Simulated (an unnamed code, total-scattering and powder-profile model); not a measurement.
**A powder scan of LiGaSiSe4**

Simulated profile: kinematic lines, pseudo-Voigt shape with a Gaussian part from the instrument and a Lorentzian part 0.9λ/(D cos θ) + 4ε tan θ from the sample; no absorption or asymmetry.

Set-up: Cu Kα1+Kα2 X-rays, λ = 1.5406 Å (Kα1); 5° to 40° in steps of 0.01°; instrument width H² = U tan²θ + V tan θ + W with U = 0.0152, V = -0.00705, W = 0.00797 deg²; strongest peak 30000 counts, Poisson noise, background 2 % of it at low angle. The phase is pure LiGaSiSe4. A made-up structure: cell and coordinates come from a PBEsol relaxation of a made-up starting structure. Peaks picked from the smoothed scan:

| 2θ (°) | height | FWHM (°) |
| --- | --- | --- |
| 17.515 | 4.2 | 0.113 |
| 17.863 | 20.2 | 0.138 |
| 22.060 | 1.2 | 0.154 |
| 28.302 | 100.0 | 0.163 |
| 30.791 | 5.5 | 0.170 |
| 31.394 | 13.2 | 0.169 |
| 35.439 | 4.8 | 0.181 |
| 36.347 | 10.2 | 0.189 |

Picked widths are read at half the prominence, so those of peaks with close neighbours or at the end of the range are artefacts. Each line has a Kα2 partner, which isn't picked apart here.

Q: What cell do the peaks give, and how far can it be trusted?

On tetragonal axes (1/d² = (h² + k²)/a² + l²/c²) the peaks free of neighbours at other d are 17.515° = 002, 17.863° = 101, 28.302° = 112, 30.791° = 103, 31.394° = 200, 35.439° = 004, 36.347° = 121. Least squares on the picked positions gives a = 5.6941 Å, c = 10.1212 Å, r.m.s. 0.0058° in 2θ. The other picked peaks are weak, overlap or lie at the end of the range, and are left out of the fit. Where Kα1 and Kα2 aren't resolved the maximum lies above the Kα1 position, which biases the cell low.

The simulation used a = 5.6958 Å, c = 10.1273 Å in I-4, with crystallites of 200 nm and microstrain 0.0005; 8 lines above 0.2 % of the strongest lie in the range and 8 maxima were picked. The fitted edges miss the true ones by up to 0.0061 Å.

All indices obey h+k+l=2n, so the lattice is body-centred (I). The space group sets no further condition on zones or rows. Absences alone leave I4, I-4, I4/m, I422, I4mm, I-4m2, I-42m and I4/mmm; intensities must choose among them.

The run (unnamed code, cell relaxation, PBEsol, LiGaSiSe4, 7 atoms, k-mesh 7×7×7, cutoff 420 eV) took 87 s on 4 threads of Arm Neoverse V1, shared host.

[A formula made up here can match a known compound.]
